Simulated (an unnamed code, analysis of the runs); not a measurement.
# (GeH2)2 chain with methyl sulfide ends, between Au electrodes: current against bias, fitted and tested on a withheld row

System: (GeH2)2 chain with methyl sulfide ends, between Au electrodes, 74 Au, 2 S, 2 C, 2 Ge and 10 H in the cell. Electrodes: Au; the apex atoms were set 9.599 Å apart; the free molecule is C[S][GeH2][GeH2][S]C. Cell as run: a = 8.825, b = 8.825, c = 30.878 Å, angles 90.0, 90.0, 60.0°, 90 atoms.

Method: DFT PBE, plane waves, PAW; relaxation of a junction, electrodes held but for their tips; Landauer integrals over the computed T(E), interpolated linearly between its energies (unnamed code). Semilocal functionals put a molecule's frontier levels too near the Fermi level, so conductances off resonance usually come out too high. The mesh of 4 × 4 points across the current is coarse: where the lead's channel count steps, T(E) can show bumps that belong to the mesh. Spin-orbit coupling is left out, which matters for the bands of heavy atoms.

Current from the zero-bias T(E). The two levels move by half the bias each and T(E) is held rigid.

Results; the value marked ? is withheld:

```
bias (V)  current (μA)
       0         0.000
     0.1         0.421
     0.2         0.853
     0.3         1.312
     0.4             ?
     0.5         2.353
     0.6         2.815
     0.7         3.202
     0.8         3.571
```

Q: What current should the row at bias = 0.4 V hold? Fit a suitable law to the other rows.

**Law.** With a transmission fixed at zero bias and a window split evenly, the current is odd in the bias: the first term is the conductance and the next ones follow the change of the transmission across the window. In symbols, I = c1 V + c3 V³ + c5 V⁵, with current in μA.

**Fit.** Least squares on 7 rows gives c1 = 4.24125, c3 = 2.35591 and c5 = -3.18345.

```
bias (V)  computed     fit  computed − fit
     0.1     0.421  0.4264         -0.0054
     0.2     0.853  0.8661         -0.0131
     0.3     1.312  1.3282         -0.0162
     0.5     2.353  2.3156          0.0374
     0.6     2.815  2.8061          0.0089
     0.7     3.202  3.2419         -0.0399
     0.8     3.571  3.5561          0.0149
```

In this fit the linear term is a conductance of 0.0547 G₀ (G₀ = 77.48 μS).

**Prediction.** At bias = 0.4 V the law predicts 1.8147 μA. The computed value is 1.822 μA, 0.0073 above the prediction (0.4 % of it). The row lies between fitted rows, so this is an interpolation. The miss is smaller than the rms residual of the fit, 0.0232.

Run time: 3.6 min on 1 × NVIDIA GB200 (shared by up to 2 runs) with 16 threads of Arm Neoverse V2, shared host (unnamed code, SCF, transmission and DOS, PBE, GeH5Au37CS, 90 atoms, k-mesh 4×4×1, cutoff 420 eV).

[Logs are printed without paths, hosts, clocks, repeated set-up lines and the standing remarks that a program may print on its own settings, such as how far it seeks lower states.]

[Hosts, paths, dates, database ids (printed as entryN), source tags and the programs' standing remarks are cut or masked in the printed files.]
